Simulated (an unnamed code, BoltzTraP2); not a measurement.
# Carriers in KLuS2 (invented, CuAu-ordered zincblende type), part 2 of 3

Aim: where do the bands of KLuS2 (invented, CuAu-ordered zincblende type) have their extrema, how heavy are electrons and holes, and what Seebeck coefficient follows?

unnamed code; DFT PBEsol, scalar-relativistic, plane waves, PAW.

So far, gap on the ground-state mesh (eV): step 2 (a first look on a coarse mesh) 1.89; step 3 (relaxing cell and atoms) 2.92. The relaxed cell has a = 4.171, c = 7.337 Å (conventional setting).

**5. Tighter thresholds**

The runs that follow take small differences, which need a base closer to rest than an ordinary relaxation gives.

Contents of input.yaml:

```yaml
crystal:
  lattice:
    - [4.1711429891, 0.0, 0.0]
    - [0.0, 4.1711429891, 0.0]
    - [0.0, 0.0, 7.3365618203]
  atoms:
    - { symbol: K, position: [0.0, 0.0, 0.0] }
    - { symbol: Lu, position: [0.5, 0.5, 0.5] }
    - { symbol: S, position: [0.0, 0.5, 0.3034168578] }
    - { symbol: S, position: [0.5, 0.0, 0.6965831422] }
kpoints:
  mp_grid: { grid: [6, 6, 4] }
hamiltonian:
  xc: pbesol
scf:
  occupations: { method: fixed }
output:
  forces: true
  stress: true
  eigenvalues: true
  write_density: true
  write_potential: true
  elf: true
  volumetric_format: npy
relax:
  adjacent_minimum: "off"
  f_tol: 0.001
  max_steps: 60
  cell: { stress_tol: 0.01 }
```

Run with:

```console
$ dft run input.yaml --threads 2 --pin off --max-ram 5120MiB --backend cpu --events-out ev --progress --plain --runs-dir out
```

Numbers of over 12 decimals in the logs are rounded to 6 here.

Log:

```text
[...]
Crystal: 4 atoms, lattice volume = 127.645 Å³
Basis set: ecut = 420 eV, 2465 PW (Γ), exchange–correlation on 60×60×100 points (8 copies of the dense FFT grid, shifted against one another)
Bands: 28, of which v1, the nominal top of the filled ones, is band 23 counted from 1 (22 counted from 0)
Symmetry: 8 space group operations
[...]
k-points: 30 of 144 (time reversal used)
[...]
SCF iter   1: F=—  HF=-17903.611523 eV  |F-HF|=—  |Δ(HF+E_count)|=         —  Δρ=3.83e-3  dr2=3.51e-2  ethr=1.77e-3  ⟨swp⟩=5.0  Hψ=3453  notcnv=0  defer=65
[...]
SCF iter   8: F=-17903.602435 eV  HF=-17903.602435 eV  |F-HF|=6.35e-8  |Δ(HF+E_count)|=   3.94e-7  Δρ=4.04e-6  dr2=3.19e-8  ethr=2.17e-10  ⟨swp⟩=19.8  Hψ=10180  notcnv=0
SCF 1 converged in 8 iterations: F = -17903.602435 eV  dr2 = 3.19e-8
[...]
relax step   1: F+E_penalty+E_count = -17903.60243520 eV  Δ(F+E_penalty+E_count) = +0.000e0 eV  max|allowed force component| = 4.445e-3 eV/Å  Δτ_max = 0.0000 Å  P = +0.008 GPa  Ω = 127.645 Å³  (8 SCF iters, dr2 threshold 1.00e-7 eV, accepted)
Crystal: 4 atoms, lattice volume = 127.666 Å³
[...]
SCF iter   6: F=-17903.602454 eV  HF=-17903.602454 eV  |F-HF|=7.31e-10  |Δ(HF+E_count)|=   6.66e-9  Δρ=4.81e-7  dr2=4.90e-10  ethr=8.50e-12  ⟨swp⟩=14.7  Hψ=8133  notcnv=0
SCF 2 converged in 6 iterations: F = -17903.602454 eV  dr2 = 4.90e-10
relax step   2: F+E_penalty+E_count = -17903.60245432 eV  Δ(F+E_penalty+E_count) = -1.913e-5 eV  max|allowed force component| = 2.386e-4 eV/Å  Δτ_max = 0.0006 Å  P = +0.007 GPa  Ω = 127.666 Å³  energy of the carried Pulay correction = -2.046e-6 eV  (6 SCF iters, dr2 threshold 3.91e-9 eV, accepted)
Crystal: 4 atoms, lattice volume = 127.681 Å³
[...]
SCF iter   6: F=-17903.602458 eV  HF=-17903.602458 eV  |F-HF|=4.44e-10  |Δ(HF+E_count)|=  7.82e-10  Δρ=3.28e-7  dr2=2.42e-10  ethr=2.59e-12  ⟨swp⟩=14.1  Hψ=8081  notcnv=0
SCF 3 converged in 6 iterations: F = -17903.602458 eV  dr2 = 2.42e-10
relax step   3: F+E_penalty+E_count = -17903.60245848 eV  Δ(F+E_penalty+E_count) = -4.157e-6 eV  max|allowed force component| = 8.169e-4 eV/Å  Δτ_max = 0.0001 Å  P = -0.002 GPa  Ω = 127.681 Å³  energy of the carried Pulay correction = -3.428e-6 eV  (6 SCF iters, dr2 threshold 1.19e-9 eV, accepted)
[...]
SCF iter   1: F=—  HF=-17903.602377 eV  |F-HF|=—  |Δ(HF+E_count)|=         —  Δρ=1.21e-5  dr2=5.11e-9  ethr=1.08e-7  ⟨swp⟩=4.0  Hψ=6673  notcnv=0  defer=90
eigensolver tolerance schedule: the retry pair's looser diagonalisation over-reported the residual by 9675.16 of it (diagonalisation noise at 0.51 of the residual, at the tolerance the schedule requests for it); recorded, not acted on — ethr = c·dr2/N_el stays at c = 1.0e-1
[...]
SCF iter   2: F=—  HF=-17903.602454 eV  |F-HF|=—  |Δ(HF+E_count)|=   7.77e-5  Δρ=6.13e-6  dr2=1.47e-9  ethr=1.11e-11  ⟨swp⟩=4.0  Hψ=2588  notcnv=0  defer=75
[...]
SCF iter   7: F=-17903.602457 eV  HF=-17903.602457 eV  |F-HF|=3.64e-12  |Δ(HF+E_count)|=  3.64e-12  Δρ=1.60e-8  dr2=3.59e-13  ethr=1.00e-12  ⟨swp⟩=15.6  Hψ=7191  notcnv=0
SCF 4 converged in 7 iterations: F = -17903.602457 eV  dr2 = 3.59e-13
relax step   4: F+E_penalty+E_count = -17903.60245651 eV  Δ(F+E_penalty+E_count) = +1.969e-6 eV  max|allowed force component| = 8.140e-4 eV/Å  Δτ_max = 0.0000 Å  P = -0.002 GPa  Ω = 127.681 Å³  stress off target by 2.91e-3 GPa  SCF on the basis re-selected at this cell (its energy is not comparable with the rows above)  (7 SCF iters)
[...]
SCF converged after 7 iterations
Free energy (F): -17903.602457 eV
[...]
Internal energy: -17903.602457 eV  (E = F + TS)
E sigma→0 (E₀):  -17903.602457 eV
Fermi energy:    3.908526 eV
[...]
--- Forces (eV/Å), atoms counted from 1 ---
  atom   1  K      0.00000000     0.00000000     0.00000000
  atom   2  Lu    -0.00000000    -0.00000000     0.00000000
  atom   3  S      0.00000000     0.00000000     0.00081401
  atom   4  S      0.00000000     0.00000000    -0.00081401
  max |Σ_I F_I| component: 1.72e-16 eV/Å
--- Stress (GPa, compression-positive) ---
       -0.001971      -0.000000      -0.000000
       -0.000000      -0.001971       0.000000
       -0.000000       0.000000      -0.002914
  P = ⅓ Tr σ = -0.0023 GPa (-0.023 kbar)
--- Band table (eV; the first three rows and the last of 30) ---
  k-point 0: bands = [... 19 lower, 2.6743, 2.6743, 3.9085, 3.9085, 6.8234, 7.7657, 8.0000, 8.8978, ... 1 higher]
  k-point 1: bands = [... 19 lower, 2.6826, 2.6826, 3.8932, 3.8932, 7.0495, 7.9011, 8.0768, 8.9015, ... 1 higher]
  k-point 2: bands = [... 19 lower, 2.6911, 2.6911, 3.8777, 3.8777, 7.3216, 7.8625, 8.4723, 8.8931, ... 1 higher]
  k-point 29: bands = [... 19 lower, 2.6449, 3.3070, 3.3070, 3.3313, 6.9970, 6.9970, 8.3890, 8.9082, ... 1 higher]
--- Relaxed structure (3 steps of the walk, 3 accepted, 1 SCFs on fresh bases) ---
[...]
cell:  # Å, volume = 127.6805 Å³
    - [4.168852, 0, 0]
    - [0, 4.168852, 0.0]
    - [0, 0.0, 7.346690]
  atoms:
    - { symbol: K, position: [0, 0, 0] }
    - { symbol: Lu, position: [0.5, 0.5, 0.5] }
    - { symbol: S, position: [0, 0.5, 0.303482] }
    - { symbol: S, position: [0.5, 0, 0.696518] }
```

The job ended after 21 s (2 threads of Intel Xeon Platinum 8488C (Sapphire Rapids), shared host; peak memory 0.5 GiB).

Relaxation path:

```tsv
step	energy less that of the first step (eV)	largest force component (eV/Å)	pressure (GPa)	volume (Å³)
1	0.0000	0.0044	0.01	127.64
2	0.0000	0.0002	0.01	127.67
3	0.0000	0.0008	0.00	127.68
4*	0.0000	0.0008	0.00	127.68
```

Relaxation steps marked * repeat the geometry before them on a plane-wave basis chosen anew for their cell, so energy and pressure can jump there.

Forces are held to the 8 operations that the run works with; a distortion that breaks them can't arise in this run.

```tsv
conventional cell, symmetrised	before	after	change
a (Å)	4.171	4.169	-0.1 %
b (Å)	4.171	4.169	-0.1 %
c (Å)	7.337	7.347	+0.1 %
volume (Å³/atom)	31.91	31.92	+0.0 %
```

The relaxed structure:

```xyz
4
Lattice="4.1689 0.0000 0.0000 0.0000 4.1689 0.0000 0.0000 0.0000 7.3467" Properties=species:S:1:pos:R:3 pbc="T T T"
K     0.0000    0.0000    0.0000
Lu    2.0844    2.0844    3.6733
S     0.0000    2.0844    2.2296
S     2.0844    0.0000    5.1171
```

This step gave:

| Quantity | Value |
| --- | --- |
| free energy | -17903.6025 eV |
| pressure | -0.002285 GPa |
| volume per atom | 31.92 Å³ |
| gap on the ground-state mesh | 2.915 eV |
| direct gap on the ground-state mesh | 2.915 eV |

Valence density in the ac plane at fractional y = 0.500, with atoms of Lu and S within 0.2 Å of it. It is the smooth field of the valence electrons, not physical close to the nuclei.

Values in e/Å³, 24 rows by 14 columns, each cell a mean:
```
 0  0  0  0  0  0  0  0  0  0  0  0  0  0
 0  0  0  0  0  0  0  0  0  0  0  0  0  0
 0  0  0  0  0  0  0  0  0  0  0  0  0  0
 0  0  0  0  0  0  0  0  0  0  0  0  0  0
 0  0  0  0  0  0  0  0  0  0  0  0  0  0
 0  0  0  0  0  0  0  0  0  0  0  0  0  0
 0  0  0  0  0  0  0  0  0  0  0  0  0  0
 0  0  0  0  0  0  0  0  0  0  0  0  0  0
 0  0  0  0  0  0  1  1  0  0  0  0  0  0
 0  0  0  0  0  2  4  5  3  1  0  0  0  0
 0  0  0  0  1  5 15 19 10  3  1  0  0  0
 0  0  0  0  2  8 29 39 20  6  1  0  0  0
 0  0  0  0  1  6 22 29 15  5  1  0  0  0
 1  1  1  0  1  2  6  8  4  2  0  0  1  1
 1  1  1  1  0  1  1  2  1  1  0  1  1  1
 1  1  1  1  0  0  0  0  0  0  0  1  1  1
 0  1  1  1  0  0  0  0  0  0  0  1  1  1
 1  1  1  1  0  0  0  0  0  0  0  1  1  1
 1  1  1  0  0  0  0  0  0  0  0  0  1  1
 1  1  0  0  0  0  0  0  0  0  0  0  0  1
 0  0  0  0  0  0  0  0  0  0  0  0  0  0
 0  0  0  0  0  0  0  0  0  0  0  0  0  0
 0  0  0  0  0  0  0  0  0  0  0  0  0  0
 0  0  0  0  0  0  0  0  0  0  0  0  0  0
```
Columns run along a (4.2 Å), rows up along c (7.3 Å). Atoms in or near the plane, at fractional coordinates: Lu at (0.50, 0.50), S at (0.00, 0.30).

ELF in the ac plane at fractional y = 0.500, with atoms of Lu and S within 0.2 Å of it. It is the smooth field of the valence electrons, not physical close to the nuclei.

Ten even steps from '_' (0.00) to '@' (0.88), each cell a mean:
```
____________________________
____________________________
____________________________
____________________________
____________________________
____________________________
____________________________
____________________________
__________::------..________
..______--**%%%%%%**::____..
--::__..**@@@@@@@@%%--__..::
##++::..**@@@@@@@@@@==..--**
%%%%==..++%%@@@@@@%%--::**%%
@@@@%%==::**@@@@%%++::++@@@@
%%@@@@##::::++**==::==%%@@%%
::++@@@@++........::##@@%%==
__--@@@@##--____..==%%@@##::
==**@@@@%%==..__::++%%@@%%++
@@@@@@@@##==..__::++%%@@@@@@
@@@@@@%%**--____..==##%%@@@@
@@%%%%**==::______::++##%%%%
****++==::..______..--==****
::::....______________..::::
____________________________
```
Columns run along a (4.2 Å), rows up along c (7.3 Å). Atoms in or near the plane, at fractional coordinates: Lu at (0.50, 0.50), S at (0.00, 0.30).

Electrostatic potential energy in the ac plane at fractional y = 0.500, with atoms of Lu and S within 0.2 Å of it. With pseudopotentials it is smooth inside the atoms' cores, unlike the true potential.

Values in eV, 24 rows by 14 columns, each cell a mean:
```
  7   7   8   8   8   8   9   9   8   8   8   8   7   7
  7   7   8   8   8   8   9   9   9   8   8   8   7   7
  8   8   8   8   8   9   9   9   9   9   8   8   8   8
  8   8   8   8   9   9   9   9   9   9   9   8   8   8
  8   8   8   9   9   9   9   9   9   9   9   8   8   8
  8   8   8   8   8   8   8   8   8   8   8   8   8   8
  8   8   8   8   7   6   6   6   6   6   7   8   8   8
  8   8   7   6   5   3   1   0   2   3   5   7   8   8
  8   8   6   4   1  -4 -11 -13  -8  -3   2   5   7   8
  8   7   5   2  -7 -22 -40 -44 -34 -18  -3   3   6   8
  8   7   4  -1 -18 -42 -58 -60 -55 -36  -9   1   6   7
  8   7   4  -2 -25 -53 -60 -60 -60 -47 -13   0   6   7
  6   6   4  -1 -22 -49 -60 -60 -58 -42 -11   0   5   6
 -6  -3   1   1 -10 -29 -49 -52 -42 -23  -4   1   0  -4
-28 -23  -7   0  -2  -9 -20 -23 -16  -7   0   0 -13 -25
-28 -32 -20  -2   3   2  -1  -2   0   2   2  -6 -28 -31
-22 -30 -24  -3   5   5   5   4   5   6   4  -8 -31 -27
-30 -32 -17   0   7   8   7   7   7   8   5  -3 -26 -32
-24 -18  -3   5   8   9   9   8   9   9   7   4  -9 -20
 -2   1   5   8   9   9   9   9   9   9   9   7   4   0
  7   7   8   9   9   9   9   9   9   9   9   9   8   7
  8   8   8   9   9   9   9   9   9   9   9   9   8   8
  8   8   8   8   8   8   9   9   9   8   8   8   8   8
  7   7   8   8   8   8   8   8   8   8   8   8   8   7
```
Columns run along a (4.2 Å; values clipped at the 3rd and 97th percentile), rows up along c (7.3 Å). Atoms in or near the plane, at fractional coordinates: Lu at (0.50, 0.50), S at (0.00, 0.30).

**6. Band mesh and path**

A mesh of 14×14×8 points at fixed density shows where the extrema lie and feeds the interpolation.

Contents of input.yaml:

```yaml
crystal:
  lattice:
    - [4.1688519007, 0.0, 0.0]
    - [0.0, 4.1688519007, 0.0]
    - [0.0, 0.0, 7.3466902938]
  atoms:
    - { symbol: K, position: [0.0, 0.0, 0.0] }
    - { symbol: Lu, position: [0.5, 0.5, 0.5] }
    - { symbol: S, position: [0.0, 0.5, 0.303482107] }
    - { symbol: S, position: [0.5, 0.0, 0.696517893] }
kpoints:
  mp_grid: { grid: [6, 6, 4] }
  band_path:
    path:
      - [[0.0, 0.0, 0.0], [0.0, 0.5, 0.0], [0.5, 0.5, 0.0], [0.0, 0.0, 0.0], [0.0, 0.0, 0.5], [0.0, 0.5, 0.5], [0.5, 0.5, 0.5], [0.0, 0.0, 0.5]]
      - [[0.0, 0.5, 0.0], [0.0, 0.5, 0.5]]
      - [[0.5, 0.5, 0.0], [0.5, 0.5, 0.5]]
    npoints: 8
hamiltonian:
  xc: pbesol
scf:
  occupations: { method: gaussian, width: 0.01 }
  n_extra_bands: 10
output:
  eigenvalues: true
  boltztrap: { nscf_kmesh: [14, 14, 8] }
checkpoint:
  read: start.run
  write: ck
  compress: false
  write_wavefunctions: false
  write_every: 100000
```

Log:

```text
Warning: checkpoint.read: basis.xc_grid differs: saved 2, current 1 (points along each axis for each point of the dense box; where the key is left out runs that use forces, runs that use the stress, dielectric runs by a finite field, finite-displacement phonons, runs of phonons.displacement_patterns under a GGA or a meta-GGA, phonons by method: dfpt, dielectric runs by the response, runs on support functions, runs on [...]
[...]
Crystal: 4 atoms, lattice volume = 127.681 Å³
Basis set: ecut = 420 eV, 2465 PW (Γ)
Bands: 33, of which v1, the nominal top of the filled ones, is band 23 counted from 1 (22 counted from 0)
Symmetry: 8 space group operations
[...]
k-points: 30 of 144 (time reversal used)
[...]
SCF iter   2: F=-17903.602566 eV  HF=-17903.602566 eV  |F-HF|=1.75e-9  |Δ(HF+E_count)|=   4.76e-8  Δρ=7.37e-7  dr2=6.89e-10  ethr=4.38e-12  ⟨swp⟩=8.6  Hψ=5422  notcnv=0
SCF 1 converged in 2 iterations: F = -17903.602566 eV  dr2 = 6.89e-10
[...]
NSCF: frozen V_eff on 75 k-points
[...]
SCF converged after 2 iterations
Free energy (F): -17903.602566 eV
[...]
Internal energy: -17903.602566 eV  (E = F + TS)
E sigma→0 (E₀):  -17903.602566 eV
Fermi energy:    5.366115 eV
[...]
--- Band table (eV; the first three rows and the last of 30) ---
  k-point 0: bands = [... 19 lower, 2.6743, 2.6743, 3.9085, 3.9085, 6.8237, 7.7659, 8.0000, 8.8978, ... 6 higher]
  k-point 1: bands = [... 19 lower, 2.6826, 2.6826, 3.8932, 3.8932, 7.0497, 7.9012, 8.0768, 8.9015, ... 6 higher]
  k-point 2: bands = [... 19 lower, 2.6911, 2.6911, 3.8777, 3.8777, 7.3218, 7.8625, 8.4726, 8.8932, ... 6 higher]
  k-point 29: bands = [... 19 lower, 2.6449, 3.3071, 3.3071, 3.3313, 6.9971, 6.9971, 8.3890, 8.9083, ... 6 higher]
```

Wall time 29 s (2 threads); peak memory 0.68 GiB; 58 s of CPU time.

Numbers from this step:

```
free energy : -17903.6026 eV
```

The electronic bands at the labelled points (eV, zero at the Fermi level of the run; v1 is the highest filled band, c1 the lowest empty one):

```tsv
point	v4	v3	v2	v1	c1	c2	c3	c4
Γ	-2.69	-2.69	-1.46	-1.46	1.46	2.40	2.63	3.53
halfway	-2.62	-2.62	-2.12	-1.52	2.30	2.71	2.96	3.40
X	-2.86	-2.54	-2.21	-1.59	2.83	3.40	3.43	3.46
halfway	-2.64	-2.49	-2.13	-1.75	2.19	2.20	3.03	3.72
M	-2.60	-2.06	-2.06	-1.72	1.64	1.64	2.95	3.42
halfway	-2.68	-2.51	-2.41	-1.69	2.32	2.35	3.00	3.72
Γ	-2.69	-2.69	-1.46	-1.46	1.46	2.40	2.63	3.53
halfway	-2.68	-2.68	-1.47	-1.47	1.68	2.54	2.71	3.54
Z	-2.67	-2.67	-1.49	-1.49	1.96	2.50	3.11	3.53
halfway	-2.87	-2.61	-1.98	-1.54	2.49	3.06	3.17	3.47
R	-2.84	-2.55	-1.99	-1.60	2.98	3.42	3.53	3.57
halfway	-2.70	-2.49	-2.12	-1.88	2.18	2.32	3.14	3.91
A	-2.72	-2.06	-2.06	-2.04	1.63	1.63	3.02	3.54
halfway	-2.80	-2.59	-2.26	-1.80	2.47	2.48	3.32	3.75
Z	-2.67	-2.67	-1.49	-1.49	1.96	2.50	3.11	3.53
jump to X	-2.86	-2.54	-2.21	-1.59	2.83	3.40	3.43	3.46
halfway	-2.85	-2.55	-2.09	-1.60	2.90	3.40	3.50	3.50
R	-2.84	-2.55	-1.99	-1.60	2.98	3.42	3.53	3.57
jump to M	-2.60	-2.06	-2.06	-1.72	1.64	1.64	2.95	3.42
halfway	-2.66	-2.06	-2.06	-1.87	1.64	1.64	2.98	3.62
A	-2.72	-2.06	-2.06	-2.04	1.63	1.63	3.02	3.54
```

The path shows a direct gap of 2.92 eV (valence top at Γ, conduction bottom at Γ).

**7. Effective masses**

Central differences along 13 directions give the curvature at each extremum. Two step lengths are used, which the caption names.

input.yaml, the sections that differ from step 6:

```yaml
kpoints:
  mp_grid: { grid: [6, 6, 4] }
output:
  eigenvalues: true
  eigenstates:
    kpoints:
      - [0.0, 0.0, 0.0]
      - [0.005307947, 0.0, 0.0]
      - [0.0, 0.005307947, 0.0]
      - [0.0, 0.0, 0.009354097]
      - [0.003753285, 0.003753285, 0.0]
      - [0.003753285, -0.003753285, 0.0]
      - [0.003753285, 0.0, 0.006614345]
      - [0.003753285, 0.0, -0.006614345]
      [... 204 more points cut here ...]
# crystal, hamiltonian, scf, checkpoint: as in step 6
```

Log:

```text
[...]
Crystal: 4 atoms, lattice volume = 127.681 Å³
Basis set: ecut = 420 eV, 2465 PW (Γ)
Bands: 33, of which v1, the nominal top of the filled ones, is band 23 counted from 1 (22 counted from 0)
Symmetry: 8 space group operations
[...]
k-points: 30 of 144 (time reversal used)
[...]
SCF iter   2: F=-17903.602566 eV  HF=-17903.602566 eV  |F-HF|=1.75e-9  |Δ(HF+E_count)|=   4.76e-8  Δρ=7.37e-7  dr2=6.89e-10  ethr=4.38e-12  ⟨swp⟩=8.6  Hψ=5422  notcnv=0
SCF 1 converged in 2 iterations: F = -17903.602566 eV  dr2 = 6.89e-10
[...]
SCF converged after 2 iterations
Free energy (F): -17903.602566 eV
[...]
Internal energy: -17903.602566 eV  (E = F + TS)
E sigma→0 (E₀):  -17903.602566 eV
Fermi energy:    5.366115 eV
[...]
--- Band table (eV; the first three rows and the last of 30) ---
  k-point 0: bands = [... 19 lower, 2.6743, 2.6743, 3.9085, 3.9085, 6.8237, 7.7659, 8.0000, 8.8978, ... 6 higher]
  k-point 1: bands = [... 19 lower, 2.6826, 2.6826, 3.8932, 3.8932, 7.0497, 7.9012, 8.0768, 8.9015, ... 6 higher]
  k-point 2: bands = [... 19 lower, 2.6911, 2.6911, 3.8777, 3.8777, 7.3218, 7.8625, 8.4726, 8.8932, ... 6 higher]
  k-point 29: bands = [... 19 lower, 2.6449, 3.3071, 3.3071, 3.3313, 6.9971, 6.9971, 8.3890, 8.9083, ... 6 higher]
```

Run time: 30 s. Hardware: 2 threads; peak memory 0.73 GiB; 59 s of CPU time.

This step gave:

```
gap                             : 2.915 eV
least direct gap at the extrema : 2.915 eV
```

Principal masses from central differences at 0.008 and 0.03 1/Å; none where several bands meet, where no mass tensor could be fitted or where the gap at the point is too small for a parabola. Band extrema:

```tsv
band	point	k1	k2	k3	valleys in the zone	degeneracy	E - E_VBM (eV)	direct gap there (eV)	m1 (m_e)	m2 (m_e)	m3 (m_e)	DOS mass of one valley (m_e)	conductivity mass (m_e)	non-parabolicity (1/eV)
conduction	Γ	0	0	0	1	1	2.915	2.915	0.386	0.386	0.647	0.459	0.446	-
conduction	A	-0.5	-0.5	-0.5	1	2	3.089	3.666	-	-	-	-	-	-
valence	Γ	0	0	0	1	2	0	2.915	-	-	-	-	-	-
valence	M	-0.5	-0.5	0	1	1	-0.2594	3.359	0.97	6.15	6.15	3.32	2.21	-
```

Cartesian directions of the cell. Directional masses, by row:

```tsv
band	point	branch from the edge	offset from the edge (eV)	m along 100 (m_e)	m along 010 (m_e)	m along 001 (m_e)	m along 110 (m_e)	m along 101 (m_e)	m along 011 (m_e)	m along 111 (m_e)
conduction	Γ	1	0	0.387	0.387	0.647	0.386	0.483	0.483	0.446
conduction	A	1	0	1.55	1.55	26.2	1.09	2.95	2.95	1.61
conduction	A	2	0	0.702	0.702	26.2	0.87	1.37	1.37	1.28
valence	Γ	1	0	6.87	6.87	9.28	2.61	7.89	7.89	3.42
valence	Γ	2	0	0.543	0.543	9.28	0.626	1.03	1.03	0.908
valence	M	1	0	6.12	6.12	0.969	6.15	1.68	1.68	2.21
```

Band alignment, in eV, zero at the valence-band maximum:

```tsv
	energy (eV)
conduction Γ	2.92
conduction A	3.09
conduction A	3.09
valence Γ	0.00
valence Γ	0.00
valence M	-0.26
```

The refined gap is 2.915 eV, within a few meV of the value on the ground-state mesh. Spin–orbit coupling is left out, and with these heavy atoms it can move the edges and change the masses.

[end of part 2 of 3]

[Launcher and loader lines and one remark on files are left out of these logs.]

[Logs are printed without paths, hosts, clocks, repeated set-up lines and the standing remarks that a program may print on its own settings, such as how far it seeks lower states.]

[Hosts, paths, dates, database ids (printed as entryN), source tags and the programs' standing remarks are cut or masked in the printed files.]
